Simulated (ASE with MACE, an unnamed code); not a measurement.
# Site preference of W in place of Co in (10-13) twin boundary in hcp Co with 11 % W, 6 of 8 solute atoms at the boundaries (70 atoms)

Aim: make W in place of Co at several sites of (10-13) twin boundary in hcp Co with 11 % W, 6 of 8 solute atoms at the boundaries (70 atoms), relax each, and compare their energies.

Main program and level: unnamed code; Kohn-Sham DFT, PBE, PAW (set soft_2), plane waves.

## 1. Starting point

The cell holds 70 atoms: 62 Co and 8 W. Its edges and angles: a = 8.600 Å, b = 5.046 Å, c = 20.799 Å, α = 90.0°, β = 90.0°, γ = 116.1°. It derives from Co and W. Two grains of Co, mirror images, two boundaries a cell, the joint chosen and relaxed with the MACE-MP-0b2 potential; the cell scaled by Vegard's rule for 8 W among 70 atoms, 6 of them put at random on the 23 sites nearest the other grain and the rest on the 23 sites farthest from it; atoms relaxed with that potential at fixed cell. Lattice constants are starting values near those of PBE. Regions: lower grain, 38 atoms (32 Co and 6 W); upper grain, 32 atoms (2 W and 30 Co).

What the set-up can't give: The cell is under 6 Å thick along one periodic direction, so every atom has periodic images of itself close by, which move with it and show among its neighbours and in g(r). Spin–orbit coupling is left out, which matters for the levels of the heavy elements.

## 2. Single point at the start

The forces at the start show how far the geometry lies from a minimum of this functional.

input.yaml reads:

```yaml
crystal:
  lattice:
    - [8.59978, 0.0, 0.0]
    - [-2.22036, 4.53095, 0.0]
    - [0.0, 0.0, 20.79892]
  atoms:
    - { symbol: Co, position: [0.23174, 0.43695, 0.99954], spin: 1.7 }
    - { symbol: Co, position: [0.9336, 0.19781, 0.05669], spin: 1.7 }
    - { symbol: W, position: [0.47649, 0.35867, 0.05517] }
    - { symbol: Co, position: [0.17782, 0.13515, 0.10418], spin: 1.7 }
    - { symbol: Co, position: [0.71371, 0.28928, 0.11034], spin: 1.7 }
    - { symbol: Co, position: [0.41044, 0.06384, 0.16077], spin: 1.7 }
    - { symbol: Co, position: [0.9666, 0.22386, 0.1724], spin: 1.7 }
    - { symbol: Co, position: [0.65671, 0.49926, 0.21427], spin: 1.7 }
    - { symbol: Co, position: [0.20375, 0.15269, 0.22577], spin: 1.7 }
    - { symbol: Co, position: [0.90686, 0.42279, 0.27462], spin: 1.7 }
    - { symbol: Co, position: [0.43765, 0.08469, 0.28275], spin: 1.7 }
    - { symbol: Co, position: [0.14746, 0.3649, 0.32789], spin: 1.7 }
    - { symbol: Co, position: [0.67937, 0.0157, 0.33742], spin: 1.7 }
    - { symbol: Co, position: [0.38106, 0.28115, 0.38433], spin: 1.7 }
    - { symbol: Co, position: [0.91793, 0.44307, 0.39571], spin: 1.7 }
    - { symbol: Co, position: [0.63086, 0.21507, 0.44118], spin: 1.7 }
    - { symbol: Co, position: [0.15471, 0.36939, 0.44475], spin: 1.7 }
    - { symbol: Co, position: [0.8703, 0.1536, 0.50204], spin: 1.7 }
    - { symbol: Co, position: [0.393, 0.29946, 0.50169], spin: 1.7 }
    - { symbol: W, position: [0.91339, 0.1971, 0.94545] }
    - { symbol: Co, position: [0.49359, 0.37695, 0.93946], spin: 1.7 }
    - { symbol: W, position: [0.19192, 0.1398, 0.89506] }
    - { symbol: Co, position: [0.71203, 0.29553, 0.88103], spin: 1.7 }
    - { symbol: Co, position: [0.42499, 0.05813, 0.83664], spin: 1.7 }
    - { symbol: Co, position: [0.96403, 0.22264, 0.8236], spin: 1.7 }
    - { symbol: Co, position: [0.66185, 0.49734, 0.77962], spin: 1.7 }
    - { symbol: Co, position: [0.20354, 0.15298, 0.77258], spin: 1.7 }
    - { symbol: Co, position: [0.89921, 0.42391, 0.72508], spin: 1.7 }
    - { symbol: Co, position: [0.44083, 0.08294, 0.7189], spin: 1.7 }
    - { symbol: Co, position: [0.13975, 0.35511, 0.67438], spin: 1.7 }
    - { symbol: Co, position: [0.67791, 0.01048, 0.66216], spin: 1.7 }
    - { symbol: Co, position: [0.38351, 0.28822, 0.61847], spin: 1.7 }
    - { symbol: Co, position: [0.91787, 0.43692, 0.60769], spin: 1.7 }
    - { symbol: Co, position: [0.63017, 0.23171, 0.56132], spin: 1.7 }
    - { symbol: Co, position: [0.1538, 0.35991, 0.55885], spin: 1.7 }
    - { symbol: Co, position: [0.24231, 0.92122, 0.99786], spin: 1.7 }
    - { symbol: W, position: [0.94484, 0.70643, 0.05165] }
    - { symbol: Co, position: [0.48397, 0.86375, 0.05829], spin: 1.7 }
    - { symbol: Co, position: [0.18502, 0.63528, 0.10448], spin: 1.7 }
    - { symbol: Co, position: [0.71466, 0.78566, 0.11108], spin: 1.7 }
    - { symbol: Co, position: [0.41644, 0.56045, 0.1623], spin: 1.7 }
    - { symbol: Co, position: [0.96143, 0.70534, 0.17308], spin: 1.7 }
    - { symbol: W, position: [0.6529, 0.00262, 0.21314] }
    - { symbol: Co, position: [0.20492, 0.6525, 0.22533], spin: 1.7 }
    - { symbol: W, position: [0.9043, 0.91777, 0.27548] }
    - { symbol: Co, position: [0.44123, 0.57759, 0.28319], spin: 1.7 }
    - { symbol: Co, position: [0.14579, 0.8477, 0.32835], spin: 1.7 }
    - { symbol: Co, position: [0.6763, 0.49179, 0.33513], spin: 1.7 }
    - { symbol: Co, position: [0.38518, 0.78828, 0.3819], spin: 1.7 }
    - { symbol: Co, position: [0.92822, 0.95031, 0.39472], spin: 1.7 }
    - { symbol: W, position: [0.63752, 0.71064, 0.43813] }
    - { symbol: Co, position: [0.15731, 0.87357, 0.44488], spin: 1.7 }
    - { symbol: Co, position: [0.87065, 0.64417, 0.50271], spin: 1.7 }
    - { symbol: W, position: [0.39283, 0.80113, 0.50306] }
    - { symbol: Co, position: [0.93343, 0.70708, 0.94018], spin: 1.7 }
    - { symbol: Co, position: [0.49344, 0.86926, 0.94256], spin: 1.7 }
    - { symbol: Co, position: [0.18233, 0.63146, 0.89441], spin: 1.7 }
    - { symbol: Co, position: [0.71382, 0.78409, 0.8811], spin: 1.7 }
    - { symbol: Co, position: [0.42453, 0.57781, 0.8369], spin: 1.7 }
    - { symbol: Co, position: [0.96226, 0.71726, 0.82376], spin: 1.7 }
    - { symbol: Co, position: [0.66421, 0.99873, 0.78014], spin: 1.7 }
    - { symbol: Co, position: [0.20087, 0.65077, 0.77339], spin: 1.7 }
    - { symbol: Co, position: [0.90009, 0.92395, 0.72572], spin: 1.7 }
    - { symbol: Co, position: [0.44069, 0.57825, 0.7192], spin: 1.7 }
    - { symbol: Co, position: [0.13919, 0.85464, 0.67457], spin: 1.7 }
    - { symbol: Co, position: [0.67816, 0.50934, 0.66246], spin: 1.7 }
    - { symbol: Co, position: [0.38058, 0.78484, 0.62196], spin: 1.7 }
    - { symbol: Co, position: [0.91451, 0.93695, 0.60762], spin: 1.7 }
    - { symbol: Co, position: [0.62927, 0.72069, 0.56181], spin: 1.7 }
    - { symbol: Co, position: [0.15351, 0.873, 0.5595], spin: 1.7 }
magnetization:
  spin_polarized: true
kpoints:
  mp_grid: { grid: [2, 4, 1] }
hamiltonian:
  xc: pbe
scf:
  occupations: { method: fermi_dirac, width: 0.1 }
  lower_state_search: "off"
output:
  forces: true
```

The run is started by

```
dft run input.yaml --threads 6 --pin off --max-ram 102400MiB --backend cuda --events-out ev --progress --plain --runs-dir out
```

Numbers of over 12 decimals in the logs are rounded to 6 here.

The program printed:

```text
[...]
Pseudopotentials: kind: paw
Pseudopotential: Co, paw, valence charge 17, recommended cutoff 420 eV (normal), Co.paw
Pseudopotential: W, paw, valence charge 14, recommended cutoff 420 eV (normal), W.paw
[... 5 lines on functional and potentials left out ...]
device memory: the entry about to start is reckoned to put 29.6 GiB on a device that reports 78.6 GiB free
GPU FFT provider: cuFFT
GPU libraries: cuBLAS 13.8.2, cuFFT 12.4.0, cuSOLVER 12.3.4
Crystal: 70 atoms, lattice volume = 810.434 Å³
Basis set: ecut = 420 eV, 15875 PW (Γ), exchange–correlation on 120×72×288 points (8 copies of the dense FFT grid, shifted against one another)
Bands: 763, of which v1, the nominal top of the filled ones, is band 583 counted from 1 (582 counted from 0)
Symmetry: 1 space group operations
Space group: P1 (ITA 1), of the structure as read, at distance tolerance 9.3e-5 Å
Magnetic group: BNS 1.1 (UNI 1), of the structure as read, at distance tolerance 9.3e-5 Å
k-points: 6 of 8 (time reversal used)
[... 5 lines on functional and potentials left out ...]
Initial density: superposition of atomic densities (chi_scale 0.1, normalization cell, long waves of neutral atoms (reshape's long-wave potential 2.66 eV rms, cloud 2.88 Å wide))
Starting moments: Σ|m| = 105.4 μB on 62 of 70 sites
Initial wavefunctions: pseudopotential atomic-orbital guess
GPU buffer pool allocated for 311040 grid points (all kernels)
GPU transforms: local potential and band sums: pruned to the plane-wave sphere, on 60×36×144
[...]
SCF iter   1: F=—  HF=-400940.414389 eV  |F-HF|=—  |Δ(HF+E_count)|=         —  Δρ=1.15e-1 (↑6.40e-2 ↓1.15e-1)  dr2=9.40e2  dr2_m=1.46e1  M=70.705 μB ∫|m|=77.525 μB  β_m=0.30  ethr=3.10e-3  ⟨swp⟩=4.0  Hψ=26645  notcnv=0  defer=714
preconditioner: auto → Kerker (q_TF=auto, 2.899 Å⁻¹)  [metal: Δε(μ)=0.003 eV  Ē_g=7.906 eV  σ=0.100 eV  W_gap=0.01  n_scr=336 (ndim 8)  ℏωp=32.1 eV  f_vac=0.001  D(μ)=77.67/eV (n_scr^D=990)]
spin=Collinear: Kerker preconditioning applied to the charge; magnetization (m = ρ↑ − ρ↓) channel mixes plain (no charge-response kernel on spin).
SCF iter   2: F=—  HF=-400910.483381 eV  |F-HF|=—  |Δ(HF+E_count)|=    2.99e1  Δρ=1.10e-1 (↑6.08e-2 ↓1.10e-1)  dr2=3.15e2  dr2_m=1.44e1  M=72.787 μB ∫|m|=81.015 μB  β_m=0.30  ethr=3.10e-3  ⟨swp⟩=2.1  Hψ=17730  notcnv=0  defer=1263
SCF iter   3: F=—  HF=-400910.853816 eV  |F-HF|=—  |Δ(HF+E_count)|=   3.70e-1  Δρ=1.50e-1 (↑8.72e-2 ↓1.50e-1)  dr2=7.98e2  dr2_m=1.44e1  M=70.617 μB ∫|m|=79.752 μB  β_m=0.30  ethr=3.10e-3  ⟨swp⟩=3.1  Hψ=18487  notcnv=0  defer=1141
[...]
SCF iter   8: F=—  HF=-400893.155076 eV  |F-HF|=—  |Δ(HF+E_count)|=   9.60e-2  Δρ=1.70e-2 (↑1.70e-2 ↓1.10e-2)  dr2=6.95e0  dr2_m=9.38e-1  M=74.324 μB ∫|m|=86.298 μB  β_m=0.30  ethr=4.62e-4  ⟨swp⟩=2.2  Hψ=15373  notcnv=0  defer=1099
Mixer restart at iter 8: flushing history
spin-set hold released at iteration 8 (site moments contracting): the magnetisation degrees of freedom join the quasi-Newton model from the next iteration; the mixer history was flushed
SCF iter   9: F=—  HF=-400893.347887 eV  |F-HF|=—  |Δ(HF+E_count)|=   1.93e-1  Δρ=2.86e-2 (↑1.01e-2 ↓2.86e-2)  dr2=1.01e1  dr2_m=1.70e0  M=74.893 μB ∫|m|=86.938 μB  β_m=0.29  ethr=4.62e-4  ⟨swp⟩=2.2  Hψ=9786  notcnv=0  defer=1104
SCF iter  10: F=—  HF=-400893.402927 eV  |F-HF|=—  |Δ(HF+E_count)|=   5.50e-2  Δρ=1.95e-2 (↑1.69e-2 ↓1.95e-2)  dr2=8.91e0  dr2_m=7.02e-1  M=74.526 μB ∫|m|=86.785 μB  β_m=0.08  ethr=4.62e-4  ⟨swp⟩=2.1  Hψ=16757  notcnv=0  defer=1096
[...]
SCF iter  49: F=—  HF=-400893.363150 eV  |F-HF|=—  |Δ(HF+E_count)|=   1.65e-8  Δρ=8.92e-6 (↑4.47e-6 ↓8.92e-6)  dr2=1.40e-6  dr2_m=5.36e-8  M=74.395 μB ∫|m|=86.985 μB  β_m=0.18  ethr=4.87e-11  ⟨swp⟩=2.0  Hψ=14685  notcnv=0  defer=1093
SCF iter  50: F=-400893.363150 eV  HF=-400893.363150 eV  |F-HF|=8.15e-9  |Δ(HF+E_count)|=   3.80e-8  Δρ=1.20e-6 (↑1.12e-6 ↓1.20e-6)  dr2=1.08e-8  dr2_m=7.91e-9  M=74.395 μB ∫|m|=86.985 μB  ethr=8.58e-12  ⟨swp⟩=2.0  Hψ=23878  notcnv=0
SCF 1 converged in 50 iterations: F = -400893.363150 eV  dr2 = 1.08e-8
[...]
SCF converged after 50 iterations
Magnetization: 74.3952 μB (620.1976 up, 545.8024 down)
Absolute magnetization: 87.0096 μB (∫|ρ↑−ρ↓|, with the PAW one-centre terms)
Spin contamination: 2.2808 ħ² per cell (⟨S²⟩ above its minimum at these occupations)
Per-site moments (μB) at R_I (Å): [(0.988460, 0.992121), (0.266051, 0.957031), (-0.227662, 0.994298), (1.017544, 1.016375), (0.419884, 0.993618), [...]
Free energy (F): -400893.363150 eV
Harris-Foulkes:  -400893.363150 eV  (|F-HF|=8.15e-9)
Internal energy: -400890.850134 eV  (E = F + TS)
E sigma→0 (E₀):  -400892.106642 eV
Entropy (-TS):   -2.513017 eV (-35.900 meV/atom)
Fermi energy:    18.959547 eV
--- Per-component energies (eV) ---
[...]
Σ components = -400893.363150   (vs F -400893.363150, Δ=0.00e0)
--- Forces (eV/Å), atoms counted from 1 ---
  atom   1  Co     0.20039696    -0.21224353     0.15667914
  atom   2  Co     0.15354588     0.27387189     0.09843835
  atom   3  W      0.17337929     0.24081919     0.06609660
  atom   4  Co     0.00875660     0.07136147    -0.09461348
[...]
atom  70  Co     0.10903181     0.03296521    -0.06495216
  max |Σ_I F_I| component: 2.13e-5 eV/Å
```

The job ended after 13 s (1 × NVIDIA H100 80GB HBM3 with 6 threads of AMD EPYC 7R13 (Zen 3), shared host; peak memory 1.6 GiB; 46 s of CPU time).

The column dr2 measures how far the density is from self-consistency, as an energy; F and HF (Harris–Foulkes) agree once it is small.

That memory is the host's; the program planned 29.6 GiB on the GPU.

The r.m.s. force at the start is 0.16 eV/Å.

## 3. Relaxation

With the cell held, the atoms are moved downhill towards a nearby minimum.

input.yaml reads:

```yaml
crystal:
  lattice:
    - [8.59978, 0.0, 0.0]
    - [-2.22036, 4.53095, 0.0]
    - [0.0, 0.0, 20.79892]
  atoms:
    [... the 70 atom lines of step 2 ...]
magnetization:
  spin_polarized: true
kpoints:
  mp_grid: { grid: [2, 4, 1] }
hamiltonian:
  xc: pbe
scf:
  occupations: { method: fermi_dirac, width: 0.1 }
  lower_state_search: "off"
output:
  forces: true
relax:
  f_tol: 0.05
  max_steps: 150
```

The program printed:

```text
[...]
GPU FFT provider: cuFFT
GPU libraries: cuBLAS 13.8.2, cuFFT 12.4.0, cuSOLVER 12.3.4
Crystal: 70 atoms, lattice volume = 810.434 Å³
Basis set: ecut = 420 eV, 15875 PW (Γ), exchange–correlation on 120×72×288 points (8 copies of the dense FFT grid, shifted against one another)
Bands: 763, of which v1, the nominal top of the filled ones, is band 583 counted from 1 (582 counted from 0)
Symmetry: 1 space group operations
[...]
k-points: 6 of 8 (time reversal used)
[...]
Starting moments: Σ|m| = 105.4 μB on 62 of 70 sites
[...]
GPU buffer pool allocated for 311040 grid points (all kernels)
[...]
SCF iter   1: F=—  HF=-400940.414396 eV  |F-HF|=—  |Δ(HF+E_count)|=         —  Δρ=1.15e-1 (↑6.40e-2 ↓1.15e-1)  dr2=9.40e2  dr2_m=1.46e1  M=70.705 μB ∫|m|=77.525 μB  β_m=0.30  ethr=3.10e-3  ⟨swp⟩=4.0  Hψ=26645  notcnv=0  defer=714
[...]
SCF iter   3: F=—  HF=-400910.853698 eV  |F-HF|=—  |Δ(HF+E_count)|=   3.70e-1  Δρ=1.50e-1 (↑8.72e-2 ↓1.50e-1)  dr2=7.98e2  dr2_m=1.44e1  M=70.617 μB ∫|m|=79.752 μB  β_m=0.30  ethr=3.10e-3  ⟨swp⟩=3.1  Hψ=18487  notcnv=0  defer=1141
[...]
SCF iter   8: F=—  HF=-400893.154999 eV  |F-HF|=—  |Δ(HF+E_count)|=   9.60e-2  Δρ=1.70e-2 (↑1.70e-2 ↓1.10e-2)  dr2=6.95e0  dr2_m=9.38e-1  M=74.324 μB ∫|m|=86.298 μB  β_m=0.30  ethr=4.62e-4  ⟨swp⟩=2.2  Hψ=15373  notcnv=0  defer=1099
[...]
SCF iter  10: F=—  HF=-400893.402687 eV  |F-HF|=—  |Δ(HF+E_count)|=   5.50e-2  Δρ=1.95e-2 (↑1.69e-2 ↓1.95e-2)  dr2=8.91e0  dr2_m=7.02e-1  M=74.526 μB ∫|m|=86.785 μB  β_m=0.08  ethr=4.62e-4  ⟨swp⟩=2.1  Hψ=16757  notcnv=0  defer=1096
[...]
SCF iter  29: F=—  HF=-400893.363158 eV  |F-HF|=—  |Δ(HF+E_count)|=   4.05e-6  Δρ=1.51e-4 (↑9.66e-5 ↓1.51e-4)  dr2=3.65e-4  dr2_m=3.07e-5  M=74.395 μB ∫|m|=86.983 μB  β_m=0.19  ethr=4.47e-8  ⟨swp⟩=1.3  Hψ=8117  notcnv=0  defer=1093
SCF iter  30: F=-400893.363109 eV  HF=-400893.363151 eV  |F-HF|=4.17e-5  |Δ(HF+E_count)|=   6.80e-6  Δρ=5.70e-5 (↑4.84e-5 ↓5.70e-5)  dr2=5.37e-5  dr2_m=1.07e-5  M=74.397 μB ∫|m|=86.989 μB  ethr=5.36e-9  ⟨swp⟩=2.0  Hψ=23794  notcnv=0
SCF 1 converged in 30 iterations: F = -400893.363109 eV  dr2 = 5.37e-5
[...]
relax step   1: F+E_penalty+E_count = -400893.36310919 eV  Δ(F+E_penalty+E_count) = +0.000e0 eV  max|allowed force component| = 1.033e0 eV/Å  Δτ_max = 0.0000 Å  (30 SCF iters, dr2 threshold 6.25e-5 eV, accepted)
[...]
relax step   2: F+E_penalty+E_count = -400893.57996634 eV  Δ(F+E_penalty+E_count) = -2.169e-1 eV  max|allowed force component| = 4.868e-1 eV/Å  Δτ_max = 0.0775 Å  (17 SCF iters, dr2 threshold 6.67e-5 eV, accepted)
[...]
relax step   3: F+E_penalty+E_count = -400893.71058571 eV  Δ(F+E_penalty+E_count) = -1.306e-1 eV  max|allowed force component| = 1.436e-1 eV/Å  Δτ_max = 0.1009 Å  (23 SCF iters, dr2 threshold 1.48e-5 eV, accepted)
[...]
relax step   4: F+E_penalty+E_count = -400893.71582669 eV  Δ(F+E_penalty+E_count) = -5.241e-3 eV  max|allowed force component| = 1.090e-1 eV/Å  Δτ_max = 0.0431 Å  (28 SCF iters, accepted)
[...]
relax step   5: F+E_penalty+E_count = -400893.71855699 eV  Δ(F+E_penalty+E_count) = -2.730e-3 eV  max|allowed force component| = 6.824e-3 eV/Å  Δτ_max = 0.0165 Å  (25 SCF iters, accepted)
SCF converged after 25 iterations
Magnetization: 74.3233 μB (620.1617 up, 545.8383 down)
Absolute magnetization: 87.0720 μB (∫|ρ↑−ρ↓|, with the PAW one-centre terms)
[...]
Per-site moments (μB) at R_I (Å): [(0.993833, 1.013274), (0.176852, 0.935075), (-0.233169, 0.996668), (1.081362, 0.996236), (0.400626, 0.977611), [...]
Free energy (F): -400893.718557 eV
[...]
Internal energy: -400891.237740 eV  (E = F + TS)
E sigma→0 (E₀):  -400892.478149 eV
Entropy (-TS):   -2.480817 eV (-35.440 meV/atom)
Fermi energy:    18.962221 eV
[...]
Σ components = -400893.718557   (vs F -400893.718557, Δ=0.00e0)
--- Forces (eV/Å), atoms counted from 1 ---
  atom   1  Co    -0.00238851     0.00073988    -0.00008864
  atom   2  Co    -0.00160335    -0.00128237     0.00682316
  atom   3  W      0.00267977     0.00169438     0.00094326
  atom   4  Co     0.00017249     0.00106951    -0.00018270
[...]
atom  70  Co    -0.00090526     0.00150776     0.00033497
  max |Σ_I F_I| component: 2.73e-5 eV/Å
--- Relaxed structure (5 steps of the walk, 5 accepted, 0 SCFs on fresh bases) ---
  F+E_penalty+E_count = -400893.71855699 eV   max|allowed force component| = 6.824e-3 eV/Å
  atoms:
    - { symbol: Co, position: [0.233575, 0.429709, 1.000562] }
    - { symbol: Co, position: [0.940956, 0.211160, 0.060724] }
    - { symbol: W, position: [0.484845, 0.364657, 0.054290] }
    - { symbol: Co, position: [0.179974, 0.134813, 0.102706] }
[...]
- { symbol: Co, position: [0.156483, 0.877776, 0.559096] }
```

Elapsed: 36 s, on 1 × NVIDIA H100 80GB HBM3 with 6 threads; peak memory 1.7 GiB; 2.1 min of CPU time.

That memory is the host's; the program planned 29.6 GiB on the GPU.

The relaxation converged after 5 steps, 0.355 eV below its start, with a largest force component of 0.0068 eV/Å.

(Part 1 of 3 ends here.)

[Logs are printed without paths, hosts, clocks, repeated set-up lines and the standing remarks that a program may print on its own settings, such as how far it seeks lower states.]

[Hosts, paths, dates, database ids (printed as entryN), source tags and the programs' standing remarks are cut or masked in the printed files.]
